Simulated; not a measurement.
# How fast states decay through CsHCl2

Wanted: the relaxed cell of CsHCl2, its band edges and its decay constants. It is built by putting Cl for F in the CsHF2 structure of space group P4/mmm, with the volume rescaled by atomic radii. The parent structure comes from the Materials Project.

Calculated with an electronic-structure code; r2SCAN DFT, plane waves, PAW files, in the first sound run; inputs show where later runs differ.

The structure was built from a prototype and need not be the compound's stable phase.

## Step 1: The starting structure

The structure is tetragonal, space group P4/mmm (No. 123). The conventional cell has a = 4.221 Å, b = 4.221 Å, c = 5.660 Å, α = 90.00°, β = 90.00°, γ = 90.00°. Nearest to Cs lie 8 Cl at 3.38 Å. Nearest to H lie 2 Cl at 1.25 Å. Nearest to Cl lie 1 H at 1.25 Å and 4 Cs at 3.38 Å. It derives from CsHF2. Cl for F in the CsHF2 structure of space group P4/mmm. Farther neighbours and most contacts between anions are not listed.

## Step 2: Cell and atoms at rest

The substituted atoms don't fit the parent's cell, so cell and atoms relax together. A small smearing keeps the run stable in case the gap closes on the way.

File input.yaml:

```yaml
crystal:
  lattice:
    - [4.2207888111, 0.0, 0.0]
    - [0.0, 4.2207888111, 0.0]
    - [0.0, 0.0, 5.6597688561]
  atoms:
    - { symbol: Cs, position: [0.5, 0.5, 0.5] }
    - { symbol: H, position: [0.0, 0.0, 0.0] }
    - { symbol: Cl, position: [0.0, 0.0, 0.21999975] }
    - { symbol: Cl, position: [0.0, 0.0, 0.78000025] }
kpoints:
  mp_grid: { grid: [6, 6, 4] }
scf:
  occupations: { method: gaussian, width: 0.03 }
hamiltonian:
  xc: r2scan
output:
  forces: true
  stress: true
relax:
  f_tol: 0.02
  max_steps: 60
  cell: {}
```

On the command line:

```bash
> dft run input.yaml --threads 2 --pin off --max-ram 4096MiB --backend cpu --events-out ev --progress --plain --runs-dir out
```

Numbers of over 12 decimals in the logs are rounded to 6 here.

Log:

```text
Engine: dft, x86_64-unknown-linux-gnu
Pseudopotentials: kind: paw
Pseudopotential: Cs, paw, valence charge 9, recommended cutoff 500 eV (meta_gga), Cs.paw
Pseudopotential: H, paw, valence charge 1, recommended cutoff 500 eV (meta_gga), H.paw
Pseudopotential: Cl, paw, valence charge 7, recommended cutoff 500 eV (meta_gga), Cl.paw
Functional definition: r2SCAN
  parameter k0 = 0.174
  parameter k1 = 0.065
  parameter a1 = 4.9479
  exchange = r2scan_x(k0 = k0, k1 = k1, a1 = a1)
  correlation = r2scan_c
Crystal: 4 atoms, lattice volume = 100.829 Å³
Basis set: ecut = 500 eV, 2557 PW (Γ), exchange–correlation on 128×128×180 points (64 copies of the dense FFT grid, shifted against one another)
Bands: 16, of which v1, the nominal top of the filled ones, is band 12 counted from 1 (11 counted from 0)
Symmetry: 16 space group operations
Space group: P4/mmm (ITA 123), of the structure as read, at distance tolerance 4.7e-5 Å
k-points: 30 of 144
Non-local potential: Cs, projectors of the file, l = 0: 3, l = 1: 2, l = 2: 2, l = 3: 2
Non-local potential: H, projectors of the file, l = 0: 2, l = 1: 1
Non-local potential: Cl, projectors of the file, l = 0: 2, l = 1: 2, l = 2: 2
PAW form: soft (Blöchl's): semilocal exchange-correlation on the pseudo side does not see the compensation charge
PAW frozen core: Cs, regenerated for the run's functional (the file was generated under x = pbe(κ = 0.804, μ = 0.219515), c = pbe(β = 0.066725))
PAW frozen core: Cl, regenerated for the run's functional (the file was generated under x = pbe(κ = 0.804, μ = 0.219515), c = pbe(β = 0.066725))
PAW one-centre angular grid: Cs, 302 points (default); XC on 160 Gauss nodes
PAW one-centre angular grid: H, 302 points (default); XC on 160 Gauss nodes
PAW one-centre angular grid: Cl, 302 points (default); XC on 160 Gauss nodes
Initial density: superposition of atomic densities (neutral atoms: chi_scale 0, normalization atom), corrected by the library's trained network
Initial wavefunctions: pseudopotential atomic-orbital guess
Functional: x = r2scan, c = r2scan; τ floored in thin density (d = 2e-4 eV/Å³)
SCF iter   1: F=—  HF=-7871.890584 eV  |F-HF|=—  |Δ(HF+E_count)|=         —  Δρ=4.57e-3  dr2=1.11e-2  dr2_τ=7.17e-2  ethr=1.77e-3  ⟨swp⟩=7.2  Hψ=3162  notcnv=0
preconditioner: auto → Resta (q_TF=auto, 2.148 Å⁻¹)  ε∞=2.7  [insulator: Δε(μ)=3.786 eV  Ē_g=13.449 eV  σ=0.030 eV  W_gap=1.00  n_scr=18 (ndim 8)  ℏωp=17.3 eV  f_vac=0.104  D(μ)=0.00/eV (n_scr^D=0)  ε∞_Penn≈2.7]
SCF iter   2: F=—  HF=-7871.917688 eV  |F-HF|=—  |Δ(HF+E_count)|=   2.71e-2  Δρ=2.66e-3  dr2=3.96e-3  dr2_τ=1.87e-4  ethr=4.64e-5  ⟨swp⟩=2.4  Hψ=1215  notcnv=0
SCF iter   3: F=—  HF=-7871.917305 eV  |F-HF|=—  |Δ(HF+E_count)|=   3.83e-4  Δρ=5.53e-4  dr2=5.80e-4  dr2_τ=5.45e-5  ethr=1.65e-5  ⟨swp⟩=2.1  Hψ=934  notcnv=0
SCF iter   4: F=—  HF=-7871.917334 eV  |F-HF|=—  |Δ(HF+E_count)|=   2.95e-5  Δρ=2.03e-4  dr2=6.71e-5  dr2_τ=2.11e-6  ethr=2.42e-6  ⟨swp⟩=2.0  Hψ=709  notcnv=0
SCF iter   5: F=—  HF=-7871.917412 eV  |F-HF|=—  |Δ(HF+E_count)|=   7.84e-5  Δρ=5.19e-5  dr2=4.57e-6  dr2_τ=1.89e-7  ethr=2.80e-7  ⟨swp⟩=2.0  Hψ=823  notcnv=0
SCF iter   6: F=—  HF=-7871.917420 eV  |F-HF|=—  |Δ(HF+E_count)|=   8.05e-6  Δρ=1.34e-5  dr2=2.65e-7  dr2_τ=1.95e-8  ethr=1.90e-8  ⟨swp⟩=2.4  Hψ=827  notcnv=0
SCF iter   7: F=-7871.917421 eV  HF=-7871.917421 eV  |F-HF|=6.21e-9  |Δ(HF+E_count)|=   3.24e-7  Δρ=3.68e-6  dr2=1.27e-8  dr2_τ=2.60e-9  ethr=4.17e-10  ⟨swp⟩=5.0  Hψ=1951  notcnv=0
SCF 1 converged in 7 iterations: F = -7871.917421 eV  dr2 = 1.27e-8
  greatest PAW one-centre occupation: 0.944 electrons in one spin orbital (limit 2), on the Cl atom at site 3 (counted from 0), in its partial waves of l = 0
relax step   1: F+E_penalty+E_count = -7871.91742076 eV  Δ(F+E_penalty+E_count) = +0.000e0 eV  max|allowed force component| = 1.030e1 eV/Å  Δτ_max = 0.0000 Å  P = +17.930 GPa  Ω = 100.829 Å³  (7 SCF iters, dr2 threshold 1.00e-7 eV, accepted)
Crystal: 4 atoms, lattice volume = 109.172 Å³
Basis set: ecut = 500 eV, 2757 PW (Γ), exchange–correlation on 128×128×180 points (64 copies of the dense FFT grid, shifted against one another)
Initial density: handed on by an earlier stage of this run
Initial wavefunctions: those handed on with the density
iter 1 solved again at ethr=2.28e-4 eV; its pass at ethr=3.10e-3 eV (dr2=5.48e-2 eV) is discarded
SCF iter   1: F=—  HF=-7873.709971 eV  |F-HF|=—  |Δ(HF+E_count)|=         —  Δρ=8.76e-3  dr2=5.50e-2  dr2_τ=2.57e-1  ethr=2.28e-4  ⟨swp⟩=1.5  Hψ=3642  notcnv=0
automatic band count: iteration 1 solves 15 bands in place of 16: the levels show a gap, and the empty bands left out lie too high to hold charge; the band table lists the bands solved (type scf.n_extra_bands for more)
preconditioner: auto → Resta (q_TF=auto, 2.120 Å⁻¹)  ε∞=2.7  [insulator: Δε(μ)=4.644 eV  Ē_g=12.755 eV  σ=0.030 eV  W_gap=1.00  n_scr=20 (ndim 8)  ℏωp=16.7 eV  f_vac=0.147  D(μ)=0.00/eV (n_scr^D=0)  ε∞_Penn≈2.7]
SCF iter   2: F=—  HF=-7873.975034 eV  |F-HF|=—  |Δ(HF+E_count)|=   2.65e-1  Δρ=5.15e-3  dr2=2.29e-2  dr2_τ=7.53e-4  ethr=2.28e-4  ⟨swp⟩=3.1  Hψ=982  notcnv=0
SCF iter   3: F=—  HF=-7873.974210 eV  |F-HF|=—  |Δ(HF+E_count)|=   8.24e-4  Δρ=8.98e-4  dr2=6.40e-4  dr2_τ=8.05e-5  ethr=9.54e-5  ⟨swp⟩=2.9  Hψ=881  notcnv=0
SCF iter   4: F=—  HF=-7873.974892 eV  |F-HF|=—  |Δ(HF+E_count)|=   6.82e-4  Δρ=2.84e-4  dr2=1.16e-4  dr2_τ=6.57e-6  ethr=2.67e-6  ⟨swp⟩=2.3  Hψ=867  notcnv=0
SCF iter   5: F=—  HF=-7873.975078 eV  |F-HF|=—  |Δ(HF+E_count)|=   1.86e-4  Δρ=8.44e-5  dr2=1.34e-5  dr2_τ=1.05e-6  ethr=4.85e-7  ⟨swp⟩=2.1  Hψ=785  notcnv=0
SCF iter   6: F=—  HF=-7873.975098 eV  |F-HF|=—  |Δ(HF+E_count)|=   2.01e-5  Δρ=1.73e-5  dr2=6.92e-7  dr2_τ=1.32e-8  ethr=5.60e-8  ⟨swp⟩=2.8  Hψ=878  notcnv=0
SCF iter   7: F=-7873.975100 eV  HF=-7873.975100 eV  |F-HF|=4.76e-8  |Δ(HF+E_count)|=   1.68e-6  Δρ=3.26e-6  dr2=2.19e-8  dr2_τ=9.24e-10  ethr=1.67e-9  ⟨swp⟩=5.0  Hψ=1798  notcnv=0
SCF 2 converged in 7 iterations: F = -7873.975100 eV  dr2 = 2.19e-8
  greatest PAW one-centre occupation: 0.936 electrons in one spin orbital (limit 2), on the Cl atom at site 3 (counted from 0), in its partial waves of l = 0
relax step   2: F+E_penalty+E_count = -7873.97509984 eV  Δ(F+E_penalty+E_count) = -2.058e0 eV  max|allowed force component| = 3.436e0 eV/Å  Δτ_max = 0.0762 Å  P = +7.846 GPa  Ω = 109.172 Å³  energy of the carried Pulay correction = -1.188e-3 eV  (7 SCF iters, dr2 threshold 4.00e-7 eV, accepted)
Crystal: 4 atoms, lattice volume = 118.125 Å³
Basis set: ecut = 500 eV, 2983 PW (Γ), exchange–correlation on 128×128×180 points (64 copies of the dense FFT grid, shifted against one another)
iter 1 solved again at ethr=7.75e-5 eV; its pass at ethr=3.10e-3 eV (dr2=1.86e-2 eV) is discarded
SCF iter   1: F=—  HF=-7874.359807 eV  |F-HF|=—  |Δ(HF+E_count)|=         —  Δρ=4.01e-3  dr2=1.91e-2  dr2_τ=4.77e-2  ethr=7.75e-5  ⟨swp⟩=2.2  Hψ=3726  notcnv=0
automatic band count: iteration 1 solves 15 bands in place of 16: the levels show a gap, and the empty bands left out lie too high to hold charge; the band table lists the bands solved (type scf.n_extra_bands for more)
preconditioner: auto → Resta (q_TF=auto, 2.092 Å⁻¹)  ε∞=2.6  [insulator: Δε(μ)=5.376 eV  Ē_g=12.637 eV  σ=0.030 eV  W_gap=1.00  n_scr=20 (ndim 8)  ℏωp=16.0 eV  f_vac=0.160  D(μ)=0.00/eV (n_scr^D=0)  ε∞_Penn≈2.6]
SCF iter   2: F=—  HF=-7874.509406 eV  |F-HF|=—  |Δ(HF+E_count)|=   1.50e-1  Δρ=2.51e-3  dr2=9.15e-3  dr2_τ=1.70e-4  ethr=7.75e-5  ⟨swp⟩=3.2  Hψ=995  notcnv=0
SCF iter   3: F=—  HF=-7874.508780 eV  |F-HF|=—  |Δ(HF+E_count)|=   6.26e-4  Δρ=8.32e-4  dr2=5.71e-4  dr2_τ=5.27e-5  ethr=3.81e-5  ⟨swp⟩=2.9  Hψ=867  notcnv=0
SCF iter   4: F=—  HF=-7874.509278 eV  |F-HF|=—  |Δ(HF+E_count)|=   4.97e-4  Δρ=2.48e-4  dr2=6.90e-5  dr2_τ=3.02e-6  ethr=2.38e-6  ⟨swp⟩=2.0  Hψ=940  notcnv=0
SCF iter   5: F=—  HF=-7874.509426 eV  |F-HF|=—  |Δ(HF+E_count)|=   1.48e-4  Δρ=4.86e-5  dr2=4.66e-6  dr2_τ=5.99e-7  ethr=2.88e-7  ⟨swp⟩=2.0  Hψ=858  notcnv=0
SCF iter   6: F=-7874.509436 eV  HF=-7874.509435 eV  |F-HF|=1.11e-6  |Δ(HF+E_count)|=   8.63e-6  Δρ=1.41e-5  dr2=3.40e-7  dr2_τ=8.32e-9  ethr=1.67e-9  ⟨swp⟩=4.0  Hψ=2218  notcnv=0
SCF 3 converged in 6 iterations: F = -7874.509436 eV  dr2 = 3.40e-7
  greatest PAW one-centre occupation: 0.932 electrons in one spin orbital (limit 2), on the Cl atom at site 3 (counted from 0), in its partial waves of l = 0
relax step   3: F+E_penalty+E_count = -7874.50943571 eV  Δ(F+E_penalty+E_count) = -5.343e-1 eV  max|allowed force component| = 1.375e0 eV/Å  Δτ_max = 0.0151 Å  P = +3.385 GPa  Ω = 118.125 Å³  energy of the carried Pulay correction = -2.363e-3 eV  (6 SCF iters, dr2 threshold 4.00e-7 eV, accepted)
[...]
relax step   4: F+E_penalty+E_count = -7874.66877436 eV  Δ(F+E_penalty+E_count) = -1.593e-1 eV  max|allowed force component| = 3.305e-1 eV/Å  Δτ_max = 0.0090 Å  P = +0.905 GPa  Ω = 126.650 Å³  energy of the carried Pulay correction = -3.397e-3 eV  (6 SCF iters, dr2 threshold 4.00e-7 eV, accepted)
[...]
relax step   5: F+E_penalty+E_count = -7874.68409076 eV  Δ(F+E_penalty+E_count) = -1.532e-2 eV  max|allowed force component| = 5.737e-2 eV/Å  Δτ_max = 0.0014 Å  P = +0.164 GPa  Ω = 130.269 Å³  energy of the carried Pulay correction = -3.813e-3 eV  (6 SCF iters, dr2 threshold 4.00e-7 eV, accepted)
[...]
relax step   6: F+E_penalty+E_count = -7874.68460971 eV  Δ(F+E_penalty+E_count) = -5.190e-4 eV  max|allowed force component| = 2.834e-3 eV/Å  Δτ_max = 0.0009 Å  P = +0.002 GPa  Ω = 131.099 Å³  energy of the carried Pulay correction = -3.906e-3 eV  (4 SCF iters, dr2 threshold 3.64e-7 eV, accepted)
Basis set: ecut = 500 eV, 3315 PW (Γ), exchange–correlation on 144×144×192 points (64 copies of the dense FFT grid, shifted against one another)
Initial wavefunctions: pseudopotential atomic-orbital guess (no wavefunctions were taken with the density)
iter 1 solved again at ethr=7.31e-7 eV; its pass at ethr=3.10e-3 eV (dr2=1.76e-4 eV) is discarded
SCF iter   1: F=—  HF=-7874.686727 eV  |F-HF|=—  |Δ(HF+E_count)|=         —  Δρ=2.34e-4  dr2=6.15e-6  dr2_τ=1.53e-5  ethr=7.31e-7  ⟨swp⟩=3.2  Hψ=4517  notcnv=0
preconditioner: auto → Resta (q_TF=auto, 2.056 Å⁻¹)  ε∞=2.4  [insulator: Δε(μ)=5.835 eV  Ē_g=12.735 eV  σ=0.030 eV  W_gap=1.00  n_scr=20 (ndim 8)  ℏωp=15.2 eV  f_vac=0.171  D(μ)=0.00/eV (n_scr^D=0)  ε∞_Penn≈2.4]
SCF iter   2: F=—  HF=-7874.687397 eV  |F-HF|=—  |Δ(HF+E_count)|=   6.70e-4  Δρ=1.23e-4  dr2=1.68e-6  dr2_τ=3.33e-6  ethr=2.56e-8  ⟨swp⟩=2.0  Hψ=877  notcnv=0
SCF iter   3: F=—  HF=-7874.687460 eV  |F-HF|=—  |Δ(HF+E_count)|=   6.35e-5  Δρ=6.56e-6  dr2=3.61e-8  dr2_τ=1.27e-8  ethr=7.02e-9  ⟨swp⟩=2.3  Hψ=883  notcnv=0
SCF iter   4: F=—  HF=-7874.687460 eV  |F-HF|=—  |Δ(HF+E_count)|=   4.46e-8  Δρ=1.55e-6  dr2=2.62e-9  dr2_τ=7.93e-10  ethr=1.50e-10  ⟨swp⟩=2.0  Hψ=820  notcnv=0
SCF iter   5: F=—  HF=-7874.687460 eV  |F-HF|=—  |Δ(HF+E_count)|=   2.62e-8  Δρ=3.50e-7  dr2=3.68e-10  dr2_τ=1.74e-11  ethr=1.09e-11  ⟨swp⟩=2.0  Hψ=819  notcnv=0
SCF iter   6: F=-7874.687460 eV  HF=-7874.687460 eV  |F-HF|=6.18e-11  |Δ(HF+E_count)|=   1.26e-9  Δρ=1.00e-7  dr2=2.17e-11  dr2_τ=1.45e-12  ethr=1.00e-12  ⟨swp⟩=3.9  Hψ=2195  notcnv=0
SCF 7 converged in 6 iterations: F = -7874.687460 eV  dr2 = 2.17e-11
relax step   7: F+E_penalty+E_count = -7874.68746011 eV  Δ(F+E_penalty+E_count) = -2.850e-3 eV  max|allowed force component| = 4.701e-3 eV/Å  Δτ_max = 0.0000 Å  P = +0.001 GPa  Ω = 131.099 Å³  stress off target by 1.73e-3 GPa  SCF on the basis re-selected at this cell (its energy is not comparable with the rows above)  (6 SCF iters)
basis re-selected at this cell: Δ(F+E_penalty+E_count) = -2.850e-3 eV, ΔP = -0.000 GPa vs the last step (what re-selecting the basis moved, of the pressure what is left beyond the Pulay correction that the steps carried, after the strain that the cell walked since its last selection, with what the two solves' SCF thresholds leave and, on support functions, any second-order correction that the steps lacked; it is no measure of the basis error at this ecutwfc). The dense FFT grid was sized anew with the basis: this SCF ran on 36×36×48 points, the steps before it on 32×32×45, so part of this shift can come from that change (see relax.cell in the input reference). [rest of the remark cut]
SCF converged after 6 iterations
Free energy (F): -7874.687460 eV
Harris-Foulkes:  -7874.687460 eV  (|F-HF|=6.18e-11)
Internal energy: -7874.687460 eV  (E = F + TS)
E sigma→0 (E₀):  -7874.687460 eV
Fermi energy:    2.724875 eV
--- Per-component energies (eV) ---
  E_band       = -151.960708
  E_kinetic    = 476.758924
  E_local      = -954.762849  (includes V_loc(G=0)·N_el)
  E_nonlocal   = 87.211951
  E_hartree    = 324.265926
  E_xc         = -380.088898
  E_vxc        = -421.109874  (∫ρ·V_xc dr)
  E_paw        = -6426.678439  (= ΣΔE_a)
  E_vpaw       = -10.800464  (= ΣTr[D̂ρ^β])
  E_aug_tail   = -0.000237  (compensation charges beyond the density's cutoff)
  E_vtau       = 22.209869  (kinetic-family band-sum trace: ∫τ·v_τ [+ j·A + Jᵃ·Aᵃ] dr)
  E_ewald      = -1001.170904
  E_core_change = -0.222934  (= ΣΔE_core)
  E_smearing   = -0.000000  (= −TS)
  E_closure    = 0.000000  (closes the sum)
  Σ components = -7874.687460   (vs F -7874.687460, Δ=0.00e0)
--- Forces (eV/Å), atoms counted from 1 ---
  atom   1  Cs     0.00000000    -0.00000000     0.00000000
  atom   2  H      0.00000000     0.00000000     0.00000000
  atom   3  Cl     0.00000000     0.00000000    -0.00470085
  atom   4  Cl     0.00000000     0.00000000     0.00470085
  max |Σ_I F_I| component: 7.89e-31 eV/Å
--- Stress (GPa, compression-positive) ---
        0.001727       0.000000       0.000000
        0.000000       0.001727       0.000000
        0.000000       0.000000       0.000723
  P = ⅓ Tr σ = 0.0014 GPa (0.014 kbar)
--- Relaxed structure (6 steps of the walk, 6 accepted, 1 SCFs on fresh bases) ---
  F+E_penalty+E_count = -7874.68746011 eV   max|allowed force component| = 4.701e-3 eV/Å   (the final SCF, on the basis selected at the relaxed cell)
  cell:  # Å, volume = 131.0988 Å³
    - [4.474777, 0, 0.0]
    - [0, 4.474777, 0.0]
    - [0.0, 0.0, 6.547208]
  atoms:
    - { symbol: Cs, position: [0.5, 0.5, 0.5] }
    - { symbol: H, position: [0, 0, 0] }
    - { symbol: Cl, position: [0, 0, 0.237315] }
    - { symbol: Cl, position: [0, 0, 0.762685] }
```

Elapsed: 14 s, on 2 threads of Intel Xeon 6975P-C (Granite Rapids), shared host; peak memory 0.75 GiB.

Step by step:

```
step  energy less that of the first step (eV)  largest force component (eV/Å)  pressure (GPa)  volume (Å³)
   1                                   0.0000                         10.3035           17.93       100.83
   2                                  -2.0577                          3.4364            7.85       109.17
   3                                  -2.5920                          1.3745            3.38       118.13
   4                                  -2.7514                          0.3305            0.90       126.65
   5                                  -2.7667                          0.0574            0.16       130.27
   6                                  -2.7672                          0.0028            0.00       131.10
  7*                                  -2.7700                          0.0047            0.00       131.10
```

Relaxation steps marked * repeat the geometry before them on a plane-wave basis chosen anew for their cell, so energy and pressure can jump there.

The run keeps the 16 symmetry operations that it works with, so distortions that break them were not tested.

```
     cell as run  before  after   change
           a (Å)   4.221  4.475   +6.0 %
           b (Å)   4.221  4.475   +6.0 %
           c (Å)   5.660  6.547  +15.7 %
volume (Å³/atom)   25.21  32.77  +30.0 %
```

The atoms that moved most (Å, as changes of fractional coordinates times the final cell):

```
atom     dx     dy      dz  length
 Cl4  0.000  0.000  -0.113   0.113
 Cl3  0.000  0.000   0.113   0.113
```

The relaxed structure:

```xyz
4
Lattice="4.4748 0.0000 0.0000 0.0000 4.4748 0.0000 0.0000 0.0000 6.5472" Properties=species:S:1:pos:R:3 pbc="T T T"
Cs    2.2374    2.2374    3.2736
H     0.0000    0.0000    0.0000
Cl    0.0000    0.0000    1.5538
Cl    0.0000    0.0000    4.9935
```

Numbers from this step:

* free energy: -7874.6875 eV
* Fermi energy: 2.725 eV
* pressure: 0.001392 GPa

The largest force component on a free atom ends at 0.0047 eV/Å.

(Part 1 of 3 ends here.)

[Logs are printed without paths, hosts, clocks, repeated set-up lines and the standing remarks that a program may print on its own settings, such as how far it seeks lower states.]

[Hosts, paths, dates, database ids (printed as entryN), source tags and the programs' standing remarks are cut or masked in the printed files.]
